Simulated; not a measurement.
**Re(0001) + 4 layers Pt(111) / 4.0 Å vacuum / Re(0001) under bias**

How does Re(0001) + 4 layers Pt(111) / 4.0 Å vacuum / Re(0001) conduct as the bias rises, and where does the voltage fall?

Method: plane-wave DFT, PBE, PAW files; density and current solved under bias between two reservoirs (Landauer), atoms on ideal sites; PAW set soft_1.

## 1. Starting point

The cell holds 26 atoms: 22 Re and 4 Pt. Its edges and angles: a = 2.761 Å, b = 2.761 Å, c = 71.692 Å, α = 90.0°, β = 90.0°, γ = 120.0°. It derives from Re and Pt. Regions: left lead, 15 atoms (11 Re and 4 Pt); right lead, 11 atoms (11 Re). Vacuum lies along c.

## 2. Under bias

The density is solved on a 8×8 mesh with one point along the slab's normal, since vacuum closes the cell; the transmission takes a finer 18×18 mesh, because tunnelling weighs small parts of the zone. The current is taken at 300 K, and the energy step of 0.036 eV resolves that Fermi function; the density is filled with the wider smearing of 0.1 eV, which the coarser mesh needs. The outer part of each lead acts as a reservoir. Both signs of the bias are run because the two electrodes differ.

input.yaml reads:

```yaml
crystal:
  lattice:
    - [2.7608, 0.0, 0.0]
    - [-1.3804, 2.3909229348, 0.0]
    - [0.0, 0.0, 71.6923855848]
  atoms:
    - { symbol: Re, position: [0.3333333333, 0.6666666667, 0.0976393789] }
    - { symbol: Re, position: [0.6666666667, 0.3333333333, 0.1287319417] }
    - { symbol: Re, position: [0.3333333333, 0.6666666667, 0.1598245045] }
    - { symbol: Re, position: [0.6666666667, 0.3333333333, 0.1909170672] }
    - { symbol: Re, position: [0.3333333333, 0.6666666667, 0.22200963] }
    - { symbol: Re, position: [0.6666666667, 0.3333333333, 0.2531021928] }
    - { symbol: Re, position: [0.3333333333, 0.6666666667, 0.2841947556] }
    - { symbol: Re, position: [0.6666666667, 0.3333333333, 0.3152873184] }
    - { symbol: Re, position: [0.3333333333, 0.6666666667, 0.3463798812] }
    - { symbol: Re, position: [0.6666666667, 0.3333333333, 0.377472444] }
    - { symbol: Re, position: [0.3333333333, 0.6666666667, 0.4085650067] }
    - { symbol: Pt, position: [0.6666666667, 0.3333333333, 0.440044113] }
    - { symbol: Pt, position: [0.0, 0.0, 0.4719097628] }
    - { symbol: Pt, position: [0.3333333333, 0.6666666667, 0.5037754127] }
    - { symbol: Pt, position: [0.6666666667, 0.3333333333, 0.5356410625] }
    - { symbol: Re, position: [0.3333333333, 0.6666666667, 0.5914349933] }
    - { symbol: Re, position: [0.6666666667, 0.3333333333, 0.622527556] }
    - { symbol: Re, position: [0.3333333333, 0.6666666667, 0.6536201188] }
    - { symbol: Re, position: [0.6666666667, 0.3333333333, 0.6847126816] }
    - { symbol: Re, position: [0.3333333333, 0.6666666667, 0.7158052444] }
    - { symbol: Re, position: [0.6666666667, 0.3333333333, 0.7468978072] }
    - { symbol: Re, position: [0.3333333333, 0.6666666667, 0.77799037] }
    - { symbol: Re, position: [0.6666666667, 0.3333333333, 0.8090829328] }
    - { symbol: Re, position: [0.3333333333, 0.6666666667, 0.8401754955] }
    - { symbol: Re, position: [0.6666666667, 0.3333333333, 0.8712680583] }
    - { symbol: Re, position: [0.3333333333, 0.6666666667, 0.9023606211] }
kpoints:
  mp_grid: { grid: [8, 8, 1] }
hamiltonian:
  xc: pbe
  pseudopotentials: { kind: paw, paw: { folder: soft_1 } }
scf:
  occupations: { method: fermi_dirac, width: 0.1 }
  max_iter: 80
output:
  current_voltage:
    leads: [[4, 6], [19, 21]]
    bias: [0.5, -0.5, 1.0, -1.0]
    kmesh: [18, 18]
    de: 0.036
    electrode_ends: [14, 15]
  write_potential: true
  write_density: true
  volumetric_format: npy
  elf: true
```

Run with:

```
> dft run input.yaml --threads 4 --pin off --max-ram 15360MiB --backend cpu --events-out ev --progress --plain --runs-dir out
```

Numbers of over 12 decimals in the logs are rounded to 6 here.

The log of the run:

```text
Engine: dft, aarch64-unknown-linux-gnu
Pseudopotentials: kind: paw
Pseudopotential: Re, paw, valence charge 15, recommended cutoff 420 eV (normal), soft_1/Re.paw
Pseudopotential: Pt, paw, valence charge 18, recommended cutoff 420 eV (normal), soft_1/Pt.paw
Functional definition: PBE
  parameter kappa = 0.804
  parameter beta = 0.066725
  exchange = pbe_x(kappa = kappa, mu = beta*pi^2/3)
  correlation = pbe_c(beta = beta)
Crystal: 26 atoms, lattice volume = 473.231 Å³
Basis set: ecut = 420 eV, 9209 PW (Γ)
Bands: 242, of which v1, the nominal top of the filled ones, is band 201 counted from 1 (200 counted from 0)
Symmetry: 6 space group operations
Space group: P3m1 (ITA 156), of the structure as read, at distance tolerance 7.8e-5 Å
k-points: 10 of 64 (time reversal used)
Non-local potential: Re, projectors of the file, l = 0: 3, l = 1: 2, l = 2: 2, l = 3: 1
Non-local potential: Pt, projectors of the file, l = 0: 3, l = 1: 2, l = 2: 2, l = 3: 1
PAW form: soft (Blöchl's): semilocal exchange-correlation on the pseudo side does not see the compensation charge
PAW one-centre angular grid: Re, 590 points (default); XC on 64 Gauss nodes
PAW one-centre angular grid: Pt, 590 points (default); XC on 64 Gauss nodes
Initial wavefunctions: pseudopotential atomic-orbital guess
Functional: x = pbe(κ = 0.804, μ = 0.219515), c = pbe(β = 0.066725)
SCF iter   1: F=—  HF=-289245.581147 eV  |F-HF|=—  |Δ(HF+E_count)|=         —  Δρ=1.42e-1  dr2=1.04e4  ethr=3.10e-3  ⟨swp⟩=7.0  Hψ=9084  notcnv=0
preconditioner: auto → LDOS  [metal: Δε(μ)=0.010 eV  Ē_g=5.826 eV  σ=0.100 eV  W_gap=0.02  n_scr=114 (ndim 8)  ℏωp=23.8 eV  f_vac=0.157  D(μ)=20.82/eV (n_scr^D=202)  β→1.0]
SCF iter   2: F=—  HF=-289226.716492 eV  |F-HF|=—  |Δ(HF+E_count)|=    1.89e1  Δρ=7.20e-2  dr2=3.05e2  ethr=3.10e-3  ⟨swp⟩=3.4  Hψ=6402  notcnv=0  defer=61
SCF iter   3: F=—  HF=-289221.828884 eV  |F-HF|=—  |Δ(HF+E_count)|=    4.89e0  Δρ=2.44e-2  dr2=1.27e2  ethr=3.10e-3  ⟨swp⟩=3.1  Hψ=6229  notcnv=0  defer=92
SCF iter   4: F=—  HF=-289220.013717 eV  |F-HF|=—  |Δ(HF+E_count)|=    1.82e0  Δρ=8.44e-3  dr2=6.99e0  ethr=3.10e-3  ⟨swp⟩=2.5  Hψ=4781  notcnv=0  defer=100
SCF iter   5: F=—  HF=-289219.940128 eV  |F-HF|=—  |Δ(HF+E_count)|=   7.36e-2  Δρ=4.25e-3  dr2=1.01e0  ethr=1.74e-3  ⟨swp⟩=2.2  Hψ=3788  notcnv=0  defer=93
SCF iter   6: F=—  HF=-289219.902702 eV  |F-HF|=—  |Δ(HF+E_count)|=   3.74e-2  Δρ=2.01e-3  dr2=8.82e-1  ethr=2.52e-4  ⟨swp⟩=2.6  Hψ=3626  notcnv=0  defer=93
SCF iter   7: F=—  HF=-289219.900130 eV  |F-HF|=—  |Δ(HF+E_count)|=   2.57e-3  Δρ=8.78e-4  dr2=4.89e-2  ethr=2.19e-4  ⟨swp⟩=1.8  Hψ=2622  notcnv=0  defer=93
SCF iter   8: F=—  HF=-289219.897913 eV  |F-HF|=—  |Δ(HF+E_count)|=   2.22e-3  Δρ=5.24e-4  dr2=1.58e-2  ethr=1.22e-5  ⟨swp⟩=2.0  Hψ=3310  notcnv=0  defer=93
SCF iter   9: F=—  HF=-289219.897710 eV  |F-HF|=—  |Δ(HF+E_count)|=   2.03e-4  Δρ=2.28e-4  dr2=1.30e-3  ethr=3.92e-6  ⟨swp⟩=1.8  Hψ=2547  notcnv=0  defer=93
SCF iter  10: F=—  HF=-289219.897653 eV  |F-HF|=—  |Δ(HF+E_count)|=   5.69e-5  Δρ=1.03e-4  dr2=1.22e-3  ethr=3.23e-7  ⟨swp⟩=2.0  Hψ=3209  notcnv=0  defer=93
SCF iter  11: F=—  HF=-289219.897638 eV  |F-HF|=—  |Δ(HF+E_count)|=   1.51e-5  Δρ=3.79e-5  dr2=7.48e-5  ethr=3.04e-7  ⟨swp⟩=1.4  Hψ=2373  notcnv=0  defer=93
SCF iter  12: F=—  HF=-289219.898244 eV  |F-HF|=—  |Δ(HF+E_count)|=   6.06e-4  Δρ=1.03e-5  dr2=3.99e-6  ethr=1.86e-8  ⟨swp⟩=2.0  Hψ=3523  notcnv=0  defer=93
SCF iter  13: F=—  HF=-289219.898244 eV  |F-HF|=—  |Δ(HF+E_count)|=   4.90e-8  Δρ=3.27e-6  dr2=2.35e-7  ethr=9.92e-10  ⟨swp⟩=2.0  Hψ=3226  notcnv=0  defer=93
SCF iter  14: F=-289219.898244 eV  HF=-289219.898244 eV  |F-HF|=3.81e-8  |Δ(HF+E_count)|=   6.23e-9  Δρ=1.51e-6  dr2=4.70e-8  ethr=2.49e-11  ⟨swp⟩=10.6  Hψ=7472  notcnv=0
SCF 1 converged in 14 iterations: F = -289219.898244 eV  dr2 = 4.70e-8
  greatest PAW one-centre occupation: 1.000 electrons in one spin orbital (limit 2), on the Pt atom at site 11 (counted from 0), in its partial waves of l = 0
bias +0 V, iteration  1: dr2 2.85e-1 eV, mean Fermi level 18.5532 eV
bias +0 V, iteration  2: dr2 1.36e-2 eV, mean Fermi level 18.5515 eV
bias +0 V, iteration  3: dr2 1.49e-3 eV, mean Fermi level 18.5531 eV
bias +0 V, iteration  4: dr2 4.99e-5 eV, mean Fermi level 18.5538 eV
bias +0 V, iteration  5: dr2 6.66e-6 eV, mean Fermi level 18.5542 eV
bias +0 V, iteration  6: dr2 1.15e-6 eV, mean Fermi level 18.5543 eV
bias +0 V, iteration  7: dr2 8.63e-8 eV, mean Fermi level 18.5545 eV
bias +0.5 V, iteration  1: dr2 7.07e2 eV, mean Fermi level 18.5177 eV
bias +0.5 V, iteration  2: dr2 1.16e2 eV, mean Fermi level 18.5170 eV
bias +0.5 V, iteration  3: dr2 1.40e0 eV, mean Fermi level 18.5217 eV
bias +0.5 V, iteration  4: dr2 1.83e-2 eV, mean Fermi level 18.5226 eV
bias +0.5 V, iteration  5: dr2 1.54e-3 eV, mean Fermi level 18.5229 eV
bias +0.5 V, iteration  6: dr2 2.32e-4 eV, mean Fermi level 18.5225 eV
bias +0.5 V, iteration  7: dr2 6.71e-6 eV, mean Fermi level 18.5226 eV
bias +0.5 V, iteration  8: dr2 3.48e-6 eV, mean Fermi level 18.5226 eV
bias +0.5 V, iteration  9: dr2 3.89e-7 eV, mean Fermi level 18.5227 eV
bias +0.5 V, iteration 10: dr2 5.30e-8 eV, mean Fermi level 18.5227 eV
bias -0.5 V, iteration  1: dr2 1.92e0 eV, mean Fermi level 18.5839 eV
bias -0.5 V, iteration  2: dr2 4.11e-1 eV, mean Fermi level 18.5835 eV
bias -0.5 V, iteration  3: dr2 5.26e-3 eV, mean Fermi level 18.5833 eV
bias -0.5 V, iteration  4: dr2 1.23e-3 eV, mean Fermi level 18.5833 eV
bias -0.5 V, iteration  5: dr2 3.29e-4 eV, mean Fermi level 18.5834 eV
bias -0.5 V, iteration  6: dr2 8.09e-6 eV, mean Fermi level 18.5834 eV
bias -0.5 V, iteration  7: dr2 2.46e-6 eV, mean Fermi level 18.5834 eV
bias -0.5 V, iteration  8: dr2 6.38e-8 eV, mean Fermi level 18.5834 eV
bias +1 V, iteration  1: dr2 6.66e-1 eV, mean Fermi level 18.4933 eV
bias +1 V, iteration  2: dr2 1.20e-1 eV, mean Fermi level 18.4933 eV
bias +1 V, iteration  3: dr2 5.31e-2 eV, mean Fermi level 18.4937 eV
bias +1 V, iteration  4: dr2 2.51e-2 eV, mean Fermi level 18.4931 eV
bias +1 V, iteration  5: dr2 2.64e-3 eV, mean Fermi level 18.4934 eV
bias +1 V, iteration  6: dr2 7.65e-5 eV, mean Fermi level 18.4932 eV
bias +1 V, iteration  7: dr2 1.56e-5 eV, mean Fermi level 18.4932 eV
bias +1 V, iteration  8: dr2 3.21e-6 eV, mean Fermi level 18.4932 eV
bias +1 V, iteration  9: dr2 7.59e-7 eV, mean Fermi level 18.4932 eV
bias +1 V, iteration 10: dr2 4.08e-8 eV, mean Fermi level 18.4932 eV
bias -1 V, iteration  1: dr2 6.54e0 eV, mean Fermi level 18.6205 eV
bias -1 V, iteration  2: dr2 1.79e0 eV, mean Fermi level 18.6150 eV
bias -1 V, iteration  3: dr2 1.93e-1 eV, mean Fermi level 18.6192 eV
bias -1 V, iteration  4: dr2 1.85e-2 eV, mean Fermi level 18.6181 eV
bias -1 V, iteration  5: dr2 3.69e-3 eV, mean Fermi level 18.6177 eV
bias -1 V, iteration  6: dr2 4.94e-4 eV, mean Fermi level 18.6178 eV
bias -1 V, iteration  7: dr2 3.49e-5 eV, mean Fermi level 18.6179 eV
bias -1 V, iteration  8: dr2 6.56e-6 eV, mean Fermi level 18.6179 eV
bias -1 V, iteration  9: dr2 1.04e-6 eV, mean Fermi level 18.6179 eV
bias -1 V, iteration 10: dr2 1.45e-7 eV, mean Fermi level 18.6179 eV
bias -1 V, iteration 11: dr2 1.36e-8 eV, mean Fermi level 18.6179 eV
transmission: 211 of 2109 steps passed
transmission: 422 of 2109 steps passed
[...]
transmission: 2109 of 2109 steps passed
WARN: The output density's exchange-correlation potential varies sharply where the density is thin. Do not read a vacuum level from v_tot or v_xc, or from such a field of the output density. On a cell that repeats whose density bears no net charge and no dipole along the vacuum's axis use v_es (v_loc + v_h of the components); under efield.dipole_correction with no amplitude use v_es + v_field, which holds any externa [...]
SCF converged after 14 iterations
Free energy (F): -289219.898244 eV
Harris-Foulkes:  -289219.898244 eV  (|F-HF|=3.81e-8)
Internal energy: -289219.027797 eV  (E = F + TS)
E sigma→0 (E₀):  -289219.463020 eV
Entropy (-TS):   -0.870446 eV (-33.479 meV/atom)
Fermi energy:    18.547063 eV
--- Per-component energies (eV) ---
  E_band       = -4233.389652
  E_kinetic    = 13882.543917
  E_local      = -745629.102659  (includes V_loc(G=0)·N_el)
  E_nonlocal   = 2580.527336
  E_hartree    = 368499.073026
  E_xc         = -8768.800602
  E_vxc        = -7461.183558  (∫ρ·V_xc dr)
  E_paw        = -229436.583027  (= ΣΔE_a)
  E_vpaw       = -4604.261137  (= ΣTr[D̂ρ^β])
  E_aug_tail   = 0.005801  (compensation charges beyond the density's cutoff)
  E_ewald      = 309653.308410
  E_smearing   = -0.870446  (= −TS)
  E_closure    = 0.000000  (closes the sum)
  Σ components = -289219.898244   (vs F -289219.898244, Δ=0.00e0)
--- Band table (eV; the first three rows and the last of 10) ---
  k-point 0: bands = [... 197 lower, 17.4693, 17.5134, 17.6124, 17.6124, 17.6167, 17.6167, 17.7228, 17.7228, ... 37 higher]
  k-point 1: bands = [... 197 lower, 17.5961, 17.6086, 17.6721, 17.7053, 17.7299, 17.7636, 17.7816, 17.7931, ... 37 higher]
  k-point 2: bands = [... 197 lower, 17.8999, 17.9161, 18.1526, 18.1654, 18.4185, 18.4310, 18.4903, 18.7127, ... 37 higher]
  k-point 9: bands = [... 197 lower, 18.4975, 18.5302, 18.6854, 18.7009, 18.7685, 19.0793, 19.1140, 19.6722, ... 37 higher]
--- Current–voltage curve ---
  leads      : [4, 6] from 7.00 to 29.29 and [19, 21] from 42.40 to 64.69 Å, reservoirs outside 21.19 and 50.51
  electrodes : end at 38.40 and 42.40 Å
  density    : 308 bands, filled at a thermal energy of 1.000e-1 eV; current at 300 K
  bias (V)   current (A)   every other point   every other energy   edges, levels   drop (V)   electrons moved   misfit (meV)   iterations
        +0      0.0000e0            0.0000e0             0.0000e0        0.0000e0     +0.000            0.00e0           96.5   7
      +0.5     5.1615e-6           2.8574e-6            5.1633e-6       7.0818e-8     +0.417           2.91e-3           52.7   10
      -0.5    -4.9770e-6          -3.6748e-6           -4.9419e-6       8.4792e-8     -0.437          -5.69e-3          111.9   8
        +1     1.0359e-5           7.8455e-6            1.0288e-5       5.1130e-7     +0.890           9.00e-3           76.6   10
        -1    -7.5027e-6          -5.1410e-6           -7.5006e-6       1.9553e-7     -0.925          -1.44e-2          124.5   11
  At 0 V the conductance is 7.5821e-6 S, 1.1487e14 S/m².
```

It took 23 min on 4 threads of Arm Neoverse V1, shared host; peak memory 3.8 GiB; 71 min of CPU time.

Numbers from this step:

| Quantity | Value |
| --- | --- |
| free energy | -289219.8982 eV |
| energy at zero smearing | -289219.4630 eV |
| Fermi energy | 18.55 eV |
| conductance at 0 V | 1.15e14 S/m² |
| conductance at 0 V per cell | 0.09786 G₀ |
| current at 0.5 V | 5.16e-6 A |
| voltage drop at 0.5 V | 0.4172 V |
| current at -0.5 V | -4.98e-6 A |
| voltage drop at -0.5 V | -0.4365 V |
| current at 1 V | 1.04e-5 A |
| voltage drop at 1 V | 0.8898 V |
| current at -1 V | -7.50e-6 A |
| voltage drop at -1 V | -0.9249 V |
| cell area | 6.601 Å² |
| I/V at the lowest positive bias, per cell | 0.1332 G₀ |

Cell area 6.601 Å². Table of current through one cell, I by bias:

| bias (V) | current through one cell, I (μA) |
| --- | --- |
| -1.000 | -7.50 |
| -0.500 | -4.98 |
| 0.000 | 0 |
| 0.500 | 5.16 |
| 1.000 | 10.4 |

Curves for up to five of the biases; the window between the two Fermi levels is ±V/2. Table of transmission per spin, zone mean by energy, zero at the mean Fermi level; read off at these points:

| energy (eV) | 0 V | 0.5 V | -0.5 V | 1 V | -1 V |
| --- | --- | --- | --- | --- | --- |
| -0.792 | - | - | - | 0.0853 | 0.140 |
| -0.684 | - | - | - | 0.0996 | 0.0676 |
| -0.576 | - | - | - | 0.0985 | 0.122 |
| -0.468 | - | 0.154 | 0.139 | 0.0762 | 0.0604 |
| -0.324 | - | 0.129 | 0.124 | 0.152 | 0.116 |
| -0.252 | 0.165 | 0.126 | 0.102 | 0.174 | 0.163 |
| -0.216 | 0.161 | 0.117 | 0.110 | 0.187 | 0.144 |
| -0.108 | 0.114 | 0.151 | 0.186 | 0.175 | 0.106 |
| 0.000 | 0.0728 | 0.147 | 0.126 | 0.145 | 0.0898 |
| 0.108 | 0.200 | 0.102 | 0.129 | 0.146 | 0.0657 |
| 0.144 | 0.200 | 0.129 | 0.0977 | 0.118 | 0.0569 |
| 0.216 | 0.166 | 0.0999 | 0.0905 | 0.108 | 0.0337 |
| 0.324 | - | 0.131 | 0.0981 | 0.134 | 0.0969 |
| 0.468 | - | 0.148 | 0.113 | 0.0716 | 0.0873 |
| 0.576 | - | - | - | 0.124 | 0.129 |
| 0.684 | - | - | - | 0.144 | 0.149 |
| 0.792 | - | - | - | 0.127 | 0.106 |

Open channels of the leads at 0 V, zone mean against energy, zero at the Fermi level:

| energy (eV) | channels left | channels right |
| --- | --- | --- |
| -0.288 | 1.42 | 1.42 |
| -0.252 | 1.35 | 1.36 |
| -0.216 | 1.46 | 1.48 |
| -0.180 | 1.38 | 1.45 |
| -0.144 | 1.41 | 1.41 |
| -0.108 | 1.30 | 1.25 |
| -0.072 | 1.34 | 1.32 |
| -0.036 | 1.30 | 1.28 |
| 0.000 | 1.28 | 1.28 |
| 0.036 | 1.33 | 1.33 |
| 0.072 | 1.39 | 1.35 |
| 0.108 | 1.26 | 1.30 |
| 0.144 | 1.26 | 1.30 |
| 0.180 | 1.31 | 1.31 |
| 0.216 | 1.34 | 1.36 |
| 0.252 | 1.34 | 1.32 |
| 0.288 | 1.38 | 1.38 |

The Hartree potential energy less that at 0 V, planar mean (0.5 V) oscillates, so the rows of the table below give means over windows of 2.5 Å about each position, cut where the curve ends. Its maxima inside the range that stand out by 2 % of the span (Å: eV): 6.0: 0.219, 27.1: 0.171, 31.6: 0.165, 34.0: 0.172, 36.1: 0.186, 38.5: 0.189, 42.4: -0.0592, 45.6: -0.178, 49.1: -0.218. Its minima: 25.9: 0.155, 30.4: 0.149, 32.8: 0.134, 34.7: 0.141, 37.6: 0.138, 41.9: -0.0829, 44.8: -0.194, 47.9: -0.230, 64.7: -0.282.

The Hartree potential energy less that at 0 V, planar mean by z; means over each step:

| z (Å) | 0.5 V (eV) | -0.5 V (eV) | 1 V (eV) | -1 V (eV) |
| --- | --- | --- | --- | --- |
| 0.0 | -0.00243 | -0.00169 | -0.00335 | 9.8e-5 |
| 2.5 | 0.0888 | -0.0925 | 0.179 | -0.182 |
| 5.0 | 0.195 | -0.197 | 0.393 | -0.392 |
| 7.5 | 0.218 | -0.221 | 0.439 | -0.436 |
| 10.0 | 0.218 | -0.220 | 0.438 | -0.436 |
| 12.5 | 0.216 | -0.219 | 0.436 | -0.434 |
| 15.0 | 0.211 | -0.215 | 0.430 | -0.430 |
| 17.5 | 0.200 | -0.206 | 0.415 | -0.421 |
| 20.0 | 0.189 | -0.202 | 0.399 | -0.414 |
| 22.5 | 0.175 | -0.188 | 0.381 | -0.407 |
| 25.0 | 0.164 | -0.186 | 0.359 | -0.390 |
| 27.5 | 0.167 | -0.171 | 0.344 | -0.388 |
| 30.0 | 0.159 | -0.156 | 0.346 | -0.366 |
| 32.5 | 0.151 | -0.183 | 0.356 | -0.393 |
| 35.0 | 0.159 | -0.188 | 0.354 | -0.402 |
| 37.5 | 0.160 | -0.187 | 0.350 | -0.401 |
| 40.0 | 0.0564 | -0.0643 | 0.0903 | -0.122 |
| 42.5 | -0.101 | 0.223 | -0.311 | 0.489 |
| 45.0 | -0.182 | 0.222 | -0.417 | 0.478 |
| 47.5 | -0.214 | 0.238 | -0.475 | 0.506 |
| 50.0 | -0.234 | 0.241 | -0.498 | 0.512 |
| 52.5 | -0.258 | 0.254 | -0.529 | 0.532 |
| 55.0 | -0.264 | 0.263 | -0.537 | 0.545 |
| 57.5 | -0.277 | 0.274 | -0.554 | 0.558 |
| 60.0 | -0.280 | 0.278 | -0.558 | 0.562 |
| 62.5 | -0.281 | 0.278 | -0.559 | 0.563 |
| 65.0 | -0.281 | 0.279 | -0.560 | 0.564 |
| 67.5 | -0.232 | 0.229 | -0.463 | 0.464 |
| 70.0 | -0.116 | 0.112 | -0.230 | 0.228 |

Valence density in the ca plane at fractional y = 0.667, with atoms of Re and Pt within 0.2 Å of it. It is the smooth field of the valence electrons, not physical close to the nuclei.

Ten even steps from '0' (0 e/Å³) to '9' (10 e/Å³), each cell a mean:
```
00011100000000001100000000000000011000000000
00011100000000001100000000000000011000000000
00000000001100001000000000011000000000011000
00000000135410000000000000233100000000134200
00000000269830000000000001466310000000366410
00000000269830000000000001466310000000366410
00000000146410000000000000244200000000144200
00000000011100000000000000011000000000011000
```
Columns run along c (16.0 Å, from fractional 0.45 to 0.68 of the cell), rows up along a (2.8 Å). Atoms in or near the plane, at fractional coordinates: Pt at (0.50, 0.33), Re at (0.59, 0.33), Re at (0.65, 0.33).

(Part 1 of 2 ends here.)

[Logs are printed without paths, hosts, clocks, repeated set-up lines and the standing remarks that a program may print on its own settings, such as how far it seeks lower states.]

[Hosts, paths, dates, database ids (printed as entryN), source tags and the programs' standing remarks are cut or masked in the printed files.]
